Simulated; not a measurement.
# A bimetallic surface: Hf on Al(111), half in the top layer, both faces, part 6 of 6

Aim: core-level shifts, shell centres and work function of Hf on Al(111), half in the top layer, both faces. Spin–orbit coupling is left out of the bands throughout.

DFT, LDA, plane-wave PAW, default files, scalar-relativistic.

So far, work function, upper face (eV): step 2 (the clean face) 4.28; step 3 (relaxing the atoms) 4.41; step 4 (layer-resolved bands, DOS and potential) 4.41; step 6 (before relaxation) 4.20.

**7. Constant-energy maps**

Analysers record intensity over the zone at fixed energy, so the same weights are taken on a square grid of wave vectors.

Contents of input.yaml:

```yaml
crystal:
  lattice:
    - [5.713422792, 0.0, 0.0]
    - [2.856711396, 4.9479692804, 0.0]
    - [0.0, 0.0, 23.3299803501]
  atoms:
    - { symbol: Hf, position: [0.043625784, -0.0872515679, 0.6901775517] }
    - { symbol: Hf, position: [0.543625784, -0.0872515679, 0.6901775517] }
    - { symbol: Al, position: [0.0437659179, 0.4124681643, 0.7098562201] }
    - { symbol: Al, position: [0.5437659179, 0.4124681643, 0.7098562201] }
    - { symbol: Al, position: [0.8294283684, 0.3411432631, 0.6037441309] }
    - { symbol: Al, position: [0.3294283684, 0.3411432631, 0.6037441309] }
    - { symbol: Al, position: [0.8318096939, 0.8363806121, 0.5913108949] }
    - { symbol: Al, position: [0.3318096939, 0.8363806121, 0.5913108949] }
    - { symbol: Al, position: [0.1666666667, 0.1666666667, 0.5] }
    - { symbol: Al, position: [0.6666666667, 0.1666666667, 0.5] }
    - { symbol: Al, position: [0.1666666667, 0.6666666667, 0.5] }
    - { symbol: Al, position: [0.6666666667, 0.6666666667, 0.5] }
    - { symbol: Al, position: [0.0039049649, -0.0078099298, 0.3962558691] }
    - { symbol: Al, position: [0.5039049649, -0.0078099298, 0.3962558691] }
    - { symbol: Al, position: [0.0015236394, 0.4969527212, 0.4086891051] }
    - { symbol: Al, position: [0.5015236394, 0.4969527212, 0.4086891051] }
    - { symbol: Hf, position: [0.7897075494, 0.4205849013, 0.3098224483] }
    - { symbol: Hf, position: [0.2897075494, 0.4205849013, 0.3098224483] }
    - { symbol: Al, position: [0.7895674155, 0.9208651691, 0.2901437799] }
    - { symbol: Al, position: [0.2895674155, 0.9208651691, 0.2901437799] }
kpoints:
  mp_grid: { grid: [12, 12, 1] }
scf:
  occupations: { method: fermi_dirac, width: 0.05 }
  n_extra_bands: 20
hamiltonian:
  xc: lda
  pseudopotentials: { kind: paw }
output:
  forces: true
  write_potential: true
  volumetric_format: []
  eigenstates:
    kpoints:
      - [-0.4321782, 0.0436082, 0.0]
      - [-0.2889604, 0.1152172, 0.0]
      - [-0.1457426, 0.186826, 0.0]
      - [-0.0025248, 0.258435, 0.0]
      - [0.140693, 0.3300438, 0.0]
      - [0.283911, 0.4016528, 0.0]
      # [... 113 more points ...]
      - [-0.1432178, -0.071609, 0.0]
      - [0.0, 0.0, 0.0]
    e_range: [-3.0, 1.5]
    unfold:
      supercell_matrix: [[2, 0, 0], [0, 2, 0], [0, 0, 1]]
      layers:
        axis: 3
        edges: [0.118691, 0.431516, 0.431616, 0.568382, 0.568482, 0.881308]
```

Run with:

```console
$ dft run input.yaml --threads 4 --pin off --max-ram 14336MiB --backend cpu --events-out ev --progress --plain --runs-dir out
```

Numbers of over 12 decimals in the logs are rounded to 6 here.

The program printed:

```text
[...]
Crystal: 20 atoms, lattice volume = 659.535 Å³
Basis set: ecut = 420 eV, 12941 PW (Γ)
Bands: 96, of which v1, the nominal top of the filled ones, is band 76 counted from 1 (75 counted from 0)
Symmetry: 8 space group operations
[...]
k-points: 43 of 144
[...]
SCF iter   1: F=—  HF=-70110.630157 eV  |F-HF|=—  |Δ(HF+E_count)|=         —  Δρ=6.27e-3  dr2=4.37e0  ethr=1.77e-3  ⟨swp⟩=7.8  Hψ=17600  notcnv=0  defer=69
[...]
SCF iter   9: F=-70110.407846 eV  HF=-70110.407846 eV  |F-HF|=2.01e-9  |Δ(HF+E_count)|=   5.07e-8  Δρ=7.42e-7  dr2=3.31e-9  ethr=6.58e-11  ⟨swp⟩=24.3  Hψ=35501  notcnv=0
SCF 1 converged in 9 iterations: F = -70110.407846 eV  dr2 = 3.31e-9
[...]
SCF converged after 9 iterations
Free energy (F): -70110.407846 eV
[...]
Internal energy: -70110.306203 eV  (E = F + TS)
E sigma→0 (E₀):  -70110.357025 eV
Entropy (-TS):   -0.101643 eV (-5.082 meV/atom)
Fermi energy:    3.609581 eV
[...]
--- Forces (eV/Å), atoms counted from 1 ---
  atom   1  Hf     0.00000000     0.00592211    -0.01312884
  atom   2  Hf     0.00000000     0.00592211    -0.01312884
  atom   3  Al    -0.00000000    -0.00908531    -0.01303461
  atom   4  Al    -0.00000000    -0.00908531    -0.01303461
  atom   5  Al     0.00000000     0.00970460     0.03614038
  atom   6  Al     0.00000000     0.00970460     0.03614038
  atom   7  Al     0.00000000    -0.00131296     0.05990216
  atom   8  Al     0.00000000    -0.00131296     0.05990216
  atom   9  Al    -0.00000000     0.00000000     0.00000000
  atom  10  Al    -0.00000000     0.00000000     0.00000000
  atom  11  Al    -0.00000000     0.00000000    -0.00000000
  atom  12  Al    -0.00000000     0.00000000    -0.00000000
  atom  13  Al    -0.00000000    -0.00970460    -0.03614038
  atom  14  Al    -0.00000000    -0.00970460    -0.03614038
  atom  15  Al    -0.00000000     0.00131296    -0.05990216
  atom  16  Al    -0.00000000     0.00131296    -0.05990216
  atom  17  Hf    -0.00000000    -0.00592211     0.01312884
  atom  18  Hf    -0.00000000    -0.00592211     0.01312884
  atom  19  Al     0.00000000     0.00908531     0.01303461
  atom  20  Al     0.00000000     0.00908531     0.01303461
  max |Σ_I F_I| component: 2.78e-17 eV/Å
--- Band table (eV; the first three rows and the last of 43) ---
  k-point 0: bands = [... 72 lower, 2.7993, 2.8072, 2.9499, 3.3118, 3.3306, 3.8818, 3.9109, 3.9197, ... 16 higher]
  k-point 1: bands = [... 72 lower, 2.7968, 2.7985, 2.9628, 3.3146, 3.3541, 3.7713, 3.8666, 3.9704, ... 16 higher]
  k-point 2: bands = [... 72 lower, 2.8094, 2.9878, 3.1345, 3.3428, 3.4401, 3.4546, 3.5873, 4.1894, ... 16 higher]
  k-point 42: bands = [... 72 lower, 3.3227, 3.4790, 3.5682, 3.7896, 3.8885, 3.9123, 4.3850, 4.5050, ... 16 higher]
```

Run time: 2.8 min. Hardware: 4 threads of Arm Neoverse V2, shared host; peak memory 3.9 GiB.

Numbers from this step:

```yaml
free_energy: -70110.4078 eV
energy_at_zero_smearing: -70110.3570 eV
smearing_term_ts: 0.1016 eV
fermi_energy: 3.610 eV
work_function_upper_face: 4.409 eV
work_function_lower_face: 4.409 eV
```

A(k, E = +0.00 eV), top over kx and ky. Zero: Fermi level; centre [0, 0, 0]; axes [1, 0, 0], [0, 1, 0].

Values in eV⁻¹, 12 rows by 16 columns, each cell a mean:
```
0.37 0.45 0.52 0.83 0.80 1.03 1.17 0.57 0.57 1.17 1.03 0.80 0.83 0.52 0.45 0.37
0.31 0.24 0.42 0.34 0.65 0.85 0.65 0.35 0.35 0.65 0.85 0.65 0.34 0.42 0.24 0.31
0.40 0.59 0.55 1.21 0.74 0.92 1.17 0.61 0.61 1.17 0.92 0.74 1.21 0.55 0.59 0.40
0.31 0.43 0.58 0.94 0.28 0.59 1.07 0.27 0.27 1.07 0.59 0.28 0.94 0.58 0.43 0.31
0.55 1.07 1.24 0.94 0.29 0.39 0.54 0.57 0.57 0.54 0.39 0.29 0.94 1.24 1.07 0.55
0.66 0.73 0.41 0.31 0.39 0.42 0.44 0.20 0.20 0.44 0.42 0.39 0.31 0.41 0.73 0.66
0.66 0.73 0.41 0.31 0.39 0.42 0.44 0.20 0.20 0.44 0.42 0.39 0.31 0.41 0.73 0.66
0.55 1.07 1.24 0.94 0.29 0.39 0.54 0.57 0.57 0.54 0.39 0.29 0.94 1.24 1.07 0.55
0.31 0.43 0.58 0.94 0.28 0.59 1.07 0.27 0.27 1.07 0.59 0.28 0.94 0.58 0.43 0.31
0.40 0.59 0.55 1.21 0.74 0.92 1.17 0.61 0.61 1.17 0.92 0.74 1.21 0.55 0.59 0.40
0.31 0.24 0.42 0.34 0.65 0.85 0.65 0.35 0.35 0.65 0.85 0.65 0.34 0.42 0.24 0.31
0.37 0.45 0.52 0.83 0.80 1.03 1.17 0.57 0.57 1.17 1.03 0.80 0.83 0.52 0.45 0.37
```
Columns: kx (Å⁻¹) from -1.57 to 1.57; rows upwards: ky (Å⁻¹) from -1.57 to 1.57.

A(k, E = -0.50 eV), top over kx and ky. Zero: Fermi level; centre [0, 0, 0]; axes [1, 0, 0], [0, 1, 0].

Ten even steps from '0' (0.06 eV⁻¹) to '9' (1.99 eV⁻¹):
```
512322960131069223215
042226132111231622240
182269149222941962281
042116233111332611240
423633831121138336324
111112300797003211111
307160200161002061703
321111100444001111123
923622410010014226329
252125012000210521252
296117116101611711692
252125012000210521252
923622410010014226329
321111100444001111123
307160200161002061703
111112300797003211111
423633831121138336324
042116233111332611240
182269149222941962281
042226132111231622240
512322960131069223215
```
Columns: kx (Å⁻¹) from -1.57 to 1.57; rows upwards: ky (Å⁻¹) from -1.57 to 1.57.

Levels are drawn here with a half width of 0.08 eV, so heights of A(k,E) don't compare between steps with other widths.

In the map at +0.00 eV the intensity peaks 1.35 Å⁻¹ from the map's centre (the map runs past the first zone), and 35 % of the points pass 30 % of that peak; the grid step of 0.16 Å⁻¹ is coarse against sharp contours.

**8. Outcome**

```
work function                                                                 : 4.41 eV
change from the clean face                                                    : +0.13 eV
states held at the top                                                        : -0.40 eV at K (47 % on each face); 0.99 eV at Γ (47 % on each face)
Hf 5d centre of the filled part above −10 eV, from the plotted curve, layer 1 : -1.92 eV
Al core shifts among the listed atoms, from the last listed one               : -0.67 to +0.00 eV
```

What this shows: The Fermi level of Hf on Al(111), half in the top layer, both faces lies 4.41 eV below the vacuum, a change of +0.13 eV from the clean face. 2 levels of weight over 0.3 between −3.0 and 2.8 eV at the labelled points keep to the outer layers (over 36 % in the top region, under 6 % in the middle), as surface states do; of these the nearest to the zero is at -0.40 eV (K). Core shifts: Al -0.67 to +0.00 eV. Among the sites run, the most bound Al 2p level is that of Al9 (layer 3), bonded to 12 Al; the least bound, 0.67 eV shallower, that of Al4 (layer 1), tied with Al3, bonded to 4 Hf and 4 Al. At 21.2 eV the valence spectrum has its highest listed peaks within 10.1 eV at 0.2 eV (Hf 5d) and 1.4 eV (Hf 5d). At 1486.7 eV the valence spectrum has its highest listed peak within 13 eV at 11.6 eV (Hf 4f). The shell named is the one with most of the intensity, cross sections included, not always the one with most states there. With the starting positions, the work function moves from 4.41 to 4.20 eV. Semilocal functionals put filled localised shells such as Hf 4f too near the top of the filled states. The window's lower edge cuts through the Hf 5p line, so its counts, centres and shares of the area are artefacts of the cut. Spin–orbit coupling is left out, which matters for the heavy atoms here. The slab's own atoms span 9.8 Å, so bulk bands appear as a few quantum-well levels, and states of the two faces can mix.

[Logs are printed without paths, hosts, clocks, repeated set-up lines and the standing remarks that a program may print on its own settings, such as how far it seeks lower states.]

[Hosts, paths, dates, database ids (printed as entryN), source tags and the programs' standing remarks are cut or masked in the printed files.]

[Maps of the electrostatic potential energy from the program leave out the sawtooth potential of an applied field or a dipole correction, so their vacuum need not be flat; work functions include it.]
